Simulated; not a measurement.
## Squeezing and shearing random zinc-blende (Al, Ga, In)P solid solution (64 atoms)

How stiff is random zinc-blende (Al, Ga, In)P solid solution (64 atoms), and how do its levels respond to strain?

Program: an electronic-structure code. Level of theory: Kohn-Sham DFT, PBE, PAW (set soft_1), plane waves. Results are calculated unless marked as measured.

### 1. Set-up

The cell holds 64 atoms: 14 Ga, 32 P, 8 In and 10 Al. Cell: a = 11.130 Å, b = 11.130 Å, c = 11.130 Å, α = 90.0°, β = 90.0°, γ = 90.0°. It derives from AlP and InP and GaP. Zinc-blende lattice (a = 5.565 Å, the mean of the end members), 2 x 2 x 2 cells, metal sites filled at random with 10 Al, 14 Ga, 8 In; not relaxed, displaced by a Gaussian of 0.02 Å.

Limits known from the start: The Brillouin zone is sampled at Γ only.

### 2. Single point at the start

A single point comes first, to see the forces before anything moves.

The input, input.yaml:

```yaml
crystal:
  lattice:
    - [11.13, 0.0, 0.0]
    - [0.0, 11.13, 0.0]
    - [0.0, 0.0, 11.13]
  atoms:
    - { symbol: Ga, position: [0.00018, 0.00069, 0.99895] }
    - { symbol: P, position: [0.12215, 0.12279, 0.12508] }
    - { symbol: In, position: [0.0001, 0.24797, 0.25393] }
    - { symbol: P, position: [0.12325, 0.37335, 0.37506] }
    - { symbol: Al, position: [0.25216, 0.99936, 0.24704] }
    - { symbol: P, position: [0.37687, 0.12648, 0.37812] }
    - { symbol: In, position: [0.25168, 0.24664, 0.00281] }
    - { symbol: P, position: [0.37565, 0.37524, 0.12494] }
    - { symbol: Ga, position: [0.99737, 0.00059, 0.49743] }
    - { symbol: P, position: [0.1258, 0.12799, 0.62416] }
    - { symbol: Ga, position: [0.00088, 0.24919, 0.75027] }
    - { symbol: P, position: [0.12511, 0.37452, 0.87211] }
    - { symbol: In, position: [0.25158, 0.00388, 0.7482] }
    - { symbol: P, position: [0.37334, 0.12326, 0.87395] }
    - { symbol: In, position: [0.24824, 0.24844, 0.50123] }
    - { symbol: P, position: [0.3784, 0.37696, 0.62423] }
    - { symbol: Al, position: [0.99732, 0.49764, 0.00344] }
    - { symbol: P, position: [0.12468, 0.62264, 0.12376] }
    - { symbol: Ga, position: [0.99996, 0.74888, 0.249] }
    - { symbol: P, position: [0.12412, 0.8775, 0.37521] }
    - { symbol: Ga, position: [0.2508, 0.50048, 0.24893] }
    - { symbol: P, position: [0.37306, 0.62308, 0.37284] }
    - { symbol: In, position: [0.24961, 0.75042, 0.00017] }
    - { symbol: P, position: [0.37531, 0.87378, 0.12055] }
    - { symbol: Al, position: [0.0001, 0.49895, 0.49733] }
    - { symbol: P, position: [0.12333, 0.62682, 0.62374] }
    - { symbol: Ga, position: [0.99899, 0.75161, 0.75212] }
    - { symbol: P, position: [0.12748, 0.87664, 0.87411] }
    - { symbol: In, position: [0.25179, 0.50118, 0.74957] }
    - { symbol: P, position: [0.37494, 0.62245, 0.87771] }
    - { symbol: Ga, position: [0.24814, 0.74798, 0.49914] }
    - { symbol: P, position: [0.37545, 0.87818, 0.62304] }
    - { symbol: Ga, position: [0.49736, 0.99781, 0.99862] }
    - { symbol: P, position: [0.62584, 0.12329, 0.12723] }
    - { symbol: Ga, position: [0.49629, 0.24877, 0.25344] }
    - { symbol: P, position: [0.62316, 0.37244, 0.37338] }
    - { symbol: Ga, position: [0.7499, 0.99847, 0.25021] }
    - { symbol: P, position: [0.87208, 0.12373, 0.3764] }
    - { symbol: Ga, position: [0.75112, 0.25007, 0.99991] }
    - { symbol: P, position: [0.87571, 0.37625, 0.12934] }
    - { symbol: Al, position: [0.49948, 0.9989, 0.49679] }
    - { symbol: P, position: [0.62112, 0.12832, 0.62311] }
    - { symbol: Al, position: [0.50162, 0.24818, 0.74786] }
    - { symbol: P, position: [0.62484, 0.37418, 0.87642] }
    - { symbol: Al, position: [0.75101, 0.99978, 0.74796] }
    - { symbol: P, position: [0.87462, 0.12267, 0.87816] }
    - { symbol: Al, position: [0.75005, 0.2508, 0.50144] }
    - { symbol: P, position: [0.87468, 0.37138, 0.62705] }
    - { symbol: Al, position: [0.5005, 0.5011, 0.00039] }
    - { symbol: P, position: [0.62615, 0.62478, 0.12674] }
    - { symbol: In, position: [0.49878, 0.74914, 0.25437] }
    - { symbol: P, position: [0.62623, 0.87486, 0.37686] }
    - { symbol: Ga, position: [0.74922, 0.49904, 0.24946] }
    - { symbol: P, position: [0.87422, 0.62298, 0.37887] }
    - { symbol: Ga, position: [0.75116, 0.75098, 0.00194] }
    - { symbol: P, position: [0.87587, 0.8739, 0.12858] }
    - { symbol: Ga, position: [0.49644, 0.5021, 0.50092] }
    - { symbol: P, position: [0.62161, 0.6271, 0.626] }
    - { symbol: Al, position: [0.50004, 0.75033, 0.74931] }
    - { symbol: P, position: [0.62577, 0.87516, 0.87624] }
    - { symbol: Al, position: [0.75291, 0.49958, 0.75168] }
    - { symbol: P, position: [0.87218, 0.62662, 0.87575] }
    - { symbol: In, position: [0.75005, 0.75112, 0.49944] }
    - { symbol: P, position: [0.87501, 0.87572, 0.62619] }
kpoints:
  mp_grid: { grid: [1, 1, 1] }
hamiltonian:
  xc: pbe
  pseudopotentials: { kind: paw, paw: { folder: soft_1 } }
scf:
  occupations: { method: fixed }
output:
  forces: true
```

Launch:

```sh
$ dft run input.yaml --threads 4 --pin off --max-ram 8192MiB --backend cpu --events-out ev --progress --plain --runs-dir out
```

Numbers of over 12 decimals in the logs are rounded to 6 here.

Output:

```text
Engine: dft, aarch64-unknown-linux-gnu
Pseudopotentials: kind: paw
Pseudopotential: Ga, paw, valence charge 13, recommended cutoff 420 eV (normal), soft_1/Ga.paw
Pseudopotential: P, paw, valence charge 5, recommended cutoff 420 eV (normal), soft_1/P.paw
Pseudopotential: In, paw, valence charge 13, recommended cutoff 420 eV (normal), soft_1/In.paw
Pseudopotential: Al, paw, valence charge 3, recommended cutoff 420 eV (normal), soft_1/Al.paw
[... 5 lines on functional and potentials left out ...]
Crystal: 64 atoms, lattice volume = 1378.750 Å³
Basis set: ecut = 420 eV, 26961 PW (Γ), exchange–correlation on 150×150×150 points (8 copies of the dense FFT grid, shifted against one another)
Bands: 302, of which v1, the nominal top of the filled ones, is band 238 counted from 1 (237 counted from 0)
Symmetry: 1 space group operations
Space group: P1 (ITA 1), of the structure as read, at distance tolerance 1.1e-4 Å
k-points: 1
[... 9 lines on functional and potentials left out ...]
Initial density: superposition of atomic densities (chi_scale 0.1, normalization cell, long waves kept (reshape's long-wave potential 0.05 eV rms))
Initial wavefunctions: pseudopotential atomic-orbital guess
Functional: x = pbe(κ = 0.804, μ = 0.219515), c = pbe(β = 0.066725)
SCF iter   1: F=—  HF=-127329.713711 eV  |F-HF|=—  |Δ(HF+E_count)|=         —  Δρ=4.46e-2  dr2=2.99e1  ethr=3.10e-3  ⟨swp⟩=6.0  Hψ=989  notcnv=0  defer=58
preconditioner: auto → Resta (q_TF=auto, 2.285 Å⁻¹)  ε∞=3.9  [insulator: Δε(μ)=1.894 eV  Ē_g=12.882 eV  n_scr=256 (ndim 8)  ℏωp=21.8 eV  f_vac=0.000  ε∞_Penn≈3.9]
SCF iter   2: F=—  HF=-127323.432044 eV  |F-HF|=—  |Δ(HF+E_count)|=    6.28e0  Δρ=2.47e-2  dr2=7.69e0  ethr=3.10e-3  ⟨swp⟩=2.0  Hψ=422  notcnv=0  defer=56
SCF iter   3: F=—  HF=-127322.293533 eV  |F-HF|=—  |Δ(HF+E_count)|=    1.14e0  Δρ=4.42e-3  dr2=3.00e-1  ethr=1.62e-3  ⟨swp⟩=2.0  Hψ=380  notcnv=0  defer=60
SCF iter   4: F=—  HF=-127322.353726 eV  |F-HF|=—  |Δ(HF+E_count)|=   6.02e-2  Δρ=2.57e-3  dr2=8.56e-2  ethr=6.29e-5  ⟨swp⟩=3.0  Hψ=492  notcnv=0  defer=62
SCF iter   5: F=—  HF=-127322.315677 eV  |F-HF|=—  |Δ(HF+E_count)|=   3.80e-2  Δρ=9.15e-4  dr2=1.08e-2  ethr=1.80e-5  ⟨swp⟩=3.0  Hψ=490  notcnv=0  defer=62
SCF iter   6: F=—  HF=-127322.331967 eV  |F-HF|=—  |Δ(HF+E_count)|=   1.63e-2  Δρ=1.77e-4  dr2=5.86e-4  ethr=2.27e-6  ⟨swp⟩=3.0  Hψ=617  notcnv=0  defer=62
SCF iter   7: F=—  HF=-127322.332587 eV  |F-HF|=—  |Δ(HF+E_count)|=   6.20e-4  Δρ=4.39e-5  dr2=3.54e-5  ethr=1.23e-7  ⟨swp⟩=2.0  Hψ=484  notcnv=0  defer=62
SCF iter   8: F=—  HF=-127322.331903 eV  |F-HF|=—  |Δ(HF+E_count)|=   6.84e-4  Δρ=1.81e-5  dr2=6.11e-6  ethr=7.43e-9  ⟨swp⟩=2.0  Hψ=540  notcnv=0  defer=62
SCF iter   9: F=—  HF=-127322.331909 eV  |F-HF|=—  |Δ(HF+E_count)|=   5.83e-6  Δρ=1.01e-5  dr2=1.11e-6  ethr=1.28e-9  ⟨swp⟩=2.0  Hψ=487  notcnv=0  defer=62
SCF iter  10: F=-127322.331909 eV  HF=-127322.331909 eV  |F-HF|=3.13e-8  |Δ(HF+E_count)|=   5.17e-7  Δρ=2.47e-6  dr2=9.90e-8  ethr=2.10e-11  ⟨swp⟩=4.0  Hψ=1167  notcnv=0
SCF 1 converged in 10 iterations: F = -127322.331909 eV  dr2 = 9.90e-8
  greatest PAW one-centre occupation: 0.994 electrons in one spin orbital (limit 2), on the Ga atom at site 8 (counted from 0), in its partial waves of l = 2
SCF converged after 10 iterations
Free energy (F): -127322.331909 eV
Harris-Foulkes:  -127322.331909 eV  (|F-HF|=3.13e-8)
Internal energy: -127322.331909 eV  (E = F + TS)
E sigma→0 (E₀):  -127322.331909 eV
Fermi energy:    6.532329 eV
--- Per-component energies (eV) ---
  E_band       = -1277.017091
  E_kinetic    = 5776.895855
  E_local      = -40512.293223  (includes V_loc(G=0)·N_el)
  E_nonlocal   = 2463.104719
  E_hartree    = 21493.837080
  E_xc         = -4744.002990
  E_vxc        = -3749.064835  (∫ρ·V_xc dr)
  E_paw        = -84139.499559  (= ΣΔE_a)
  E_vpaw       = -8243.325609  (= ΣTr[D̂ρ^β])
  E_aug_tail   = -0.001721  (compensation charges beyond the density's cutoff)
  E_ewald      = -27660.372069
  E_smearing   = -0.000000  (= −TS)
  E_closure    = -0.000000  (closes the sum)
  Σ components = -127322.331909   (vs F -127322.331909, Δ=0.00e0)
--- Forces (eV/Å), atoms counted from 1 ---
  atom   1  Ga    -0.02490604    -0.38444292     0.13609779
  atom   2  P      0.24321683    -1.72834738     0.14348764
  atom   3  In    -0.26875655    -0.15336672    -0.34971986
  atom   4  P      0.47105089     2.20097031     0.11807154
  atom   5  Al    -0.03690972     0.07757703     0.16204279
  atom   6  P      0.48852322    -1.37757423    -1.31101115
  atom   7  In    -0.41651386     0.35222418    -0.27302091
  atom   8  P      0.95878748     0.93479789     0.96707720
  atom   9  Ga     0.15136217     0.04437080     0.39965439
  atom  10  P     -2.46408034    -0.57270985     0.21604513
  atom  11  Ga    -0.12298000    -0.12650635     0.18821392
  atom  12  P     -1.72794603    -0.10451225     0.60816004
  atom  13  In    -0.43871324    -0.47805960    -0.24163956
  atom  14  P      2.42992781     0.47371155     0.19540188
[...]
atom  63  In     0.03705073    -0.22162023     0.48928112
  atom  64  P      0.97031311     0.94310173     0.80392181
  max |Σ_I F_I| component: 1.66e-5 eV/Å
```

Run time: 10 s. Hardware: 4 threads of Arm Neoverse V2, shared host; peak memory 1.4 GiB.

The r.m.s. force at the start is 0.67 eV/Å.

### 3. Cell and atoms relaxed

Cell and atoms are freed together, to release stress as well as forces.

The input, input.yaml:

```yaml
crystal:
  lattice:
    - [11.13, 0.0, 0.0]
    - [0.0, 11.13, 0.0]
    - [0.0, 0.0, 11.13]
  atoms:
    [... the 64 atom lines of step 2 ...]
kpoints:
  mp_grid: { grid: [1, 1, 1] }
hamiltonian:
  xc: pbe
  pseudopotentials: { kind: paw, paw: { folder: soft_1 } }
scf:
  occupations: { method: fixed }
output:
  forces: true
relax:
  f_tol: 0.05
  max_steps: 150
  cell: {}
```

Output:

```text
[...]
Crystal: 64 atoms, lattice volume = 1378.750 Å³
Basis set: ecut = 420 eV, 26961 PW (Γ), exchange–correlation on 150×150×150 points (8 copies of the dense FFT grid, shifted against one another)
Bands: 302, of which v1, the nominal top of the filled ones, is band 238 counted from 1 (237 counted from 0)
Symmetry: 1 space group operations
[...]
k-points: 1
[...]
SCF iter   1: F=—  HF=-127329.713712 eV  |F-HF|=—  |Δ(HF+E_count)|=         —  Δρ=4.46e-2  dr2=2.99e1  ethr=3.10e-3  ⟨swp⟩=6.0  Hψ=989  notcnv=0  defer=58
[...]
SCF iter   9: F=—  HF=-127322.331909 eV  |F-HF|=—  |Δ(HF+E_count)|=   5.83e-6  Δρ=1.01e-5  dr2=1.11e-6  ethr=1.28e-9  ⟨swp⟩=2.0  Hψ=487  notcnv=0  defer=62
SCF iter  10: F=-127322.331909 eV  HF=-127322.331909 eV  |F-HF|=3.11e-8  |Δ(HF+E_count)|=   5.18e-7  Δρ=2.47e-6  dr2=9.89e-8  ethr=2.10e-11  ⟨swp⟩=4.0  Hψ=1167  notcnv=0
SCF 1 converged in 10 iterations: F = -127322.331909 eV  dr2 = 9.89e-8
[...]
relax step   1: F+E_penalty+E_count = -127322.33190851 eV  Δ(F+E_penalty+E_count) = +0.000e0 eV  max|allowed force component| = 2.464e0 eV/Å  Δτ_max = 0.0000 Å  P = +3.522 GPa  Ω = 1378.750 Å³  (10 SCF iters, dr2 threshold 1.00e-7 eV, accepted)
[...]
relax step   2: F+E_penalty+E_count = -127325.86930869 eV  Δ(F+E_penalty+E_count) = -3.537e0 eV  max|allowed force component| = 2.931e-1 eV/Å  Δτ_max = 0.1909 Å  P = -0.413 GPa  Ω = 1430.835 Å³  energy of the carried Pulay correction = -6.640e-3 eV  (8 SCF iters, dr2 threshold 6.40e-6 eV, accepted)
[...]
relax step   3: F+E_penalty+E_count = -127325.93815184 eV  Δ(F+E_penalty+E_count) = -6.884e-2 eV  max|allowed force component| = 1.724e-1 eV/Å  Δτ_max = 0.0462 Å  P = +0.380 GPa  Ω = 1416.327 Å³  energy of the carried Pulay correction = -4.816e-3 eV  (6 SCF iters, dr2 threshold 5.37e-6 eV, accepted)
[...]
relax step   4: F+E_penalty+E_count = -127325.96748881 eV  Δ(F+E_penalty+E_count) = -2.934e-2 eV  max|allowed force component| = 8.862e-3 eV/Å  Δτ_max = 0.0209 Å  P = +0.010 GPa  Ω = 1422.983 Å³  energy of the carried Pulay correction = -5.655e-3 eV  (6 SCF iters, dr2 threshold 1.86e-6 eV, accepted)
[...]
relax step   5: F+E_penalty+E_count = -127325.97306917 eV  Δ(F+E_penalty+E_count) = -5.580e-3 eV  max|allowed force component| = 8.859e-3 eV/Å  Δτ_max = 0.0000 Å  P = +0.012 GPa  Ω = 1422.983 Å³  stress off target by 1.56e-2 GPa  SCF on the basis re-selected at this cell (its energy is not comparable with the rows above)  (7 SCF iters)
basis re-selected at this cell: Δ(F+E_penalty+E_count) = -5.580e-3 eV, ΔP = +0.002 GPa vs the last step (what re-selecting the basis moved, of the pressure what is left beyond the Pulay correction that the steps carried, after the strain that the cell walked since its last selection, [...]
SCF converged after 7 iterations
Free energy (F): -127325.973069 eV
[...]
Internal energy: -127325.973069 eV  (E = F + TS)
E sigma→0 (E₀):  -127325.973069 eV
Fermi energy:    6.146775 eV
[...]
Σ components = -127325.973069   (vs F -127325.973069, Δ=0.00e0)
--- Forces (eV/Å), atoms counted from 1 ---
  atom   1  Ga     0.00160930    -0.00050028    -0.00268502
  atom   2  P     -0.00048148     0.00195141    -0.00221001
  atom   3  In     0.00329763    -0.00144060    -0.00306318
  atom   4  P     -0.00273470    -0.00625647     0.00268451
[...]
atom  64  P     -0.00739988    -0.00086683    -0.00345979
  max |Σ_I F_I| component: 5.46e-7 eV/Å
--- Stress (GPa, compression-positive) ---
        0.010986       0.000188      -0.002921
        0.000191       0.011805       0.001987
       -0.002920       0.001983       0.012830
  P = ⅓ Tr σ = 0.0119 GPa (0.119 kbar)
--- Relaxed structure (4 steps of the walk, 4 accepted, 1 SCFs on fresh bases) ---
  F+E_penalty+E_count = -127325.97306917 eV   max|allowed force component| = 8.859e-3 eV/Å   (the final SCF, on the basis selected at the relaxed cell)
  cell:  # Å, volume = 1422.9830 Å³
    - [11.260820, 0.00257622, -8.532380343915548e-5]
    - [0.00257622, 11.245455, -0.00281557]
    - [-8.532380343915548e-5, -0.00281557, 11.237060]
  atoms:
    - { symbol: Ga, position: [-0.00735861, -0.00277057, 1.000670] }
    - { symbol: P, position: [0.122739, 0.110080, 0.125902] }
    - { symbol: In, position: [-0.00430554, 0.249947, 0.250727] }
    - { symbol: P, position: [0.123910, 0.387415, 0.376793] }
[...]
- { symbol: P, position: [0.878398, 0.882055, 0.633524] }
```

Run time: 46 s. Hardware: 4 threads; peak memory 1.5 GiB.

The relaxation converged after 4 steps, with a largest force component of 0.0089 eV/Å.

(Continued in part 2 of 3.)

[Logs are printed without paths, hosts, clocks, repeated set-up lines and the standing remarks that a program may print on its own settings, such as how far it seeks lower states.]

[Hosts, paths, dates, database ids (printed as entryN), source tags and the programs' standing remarks are cut or masked in the printed files.]
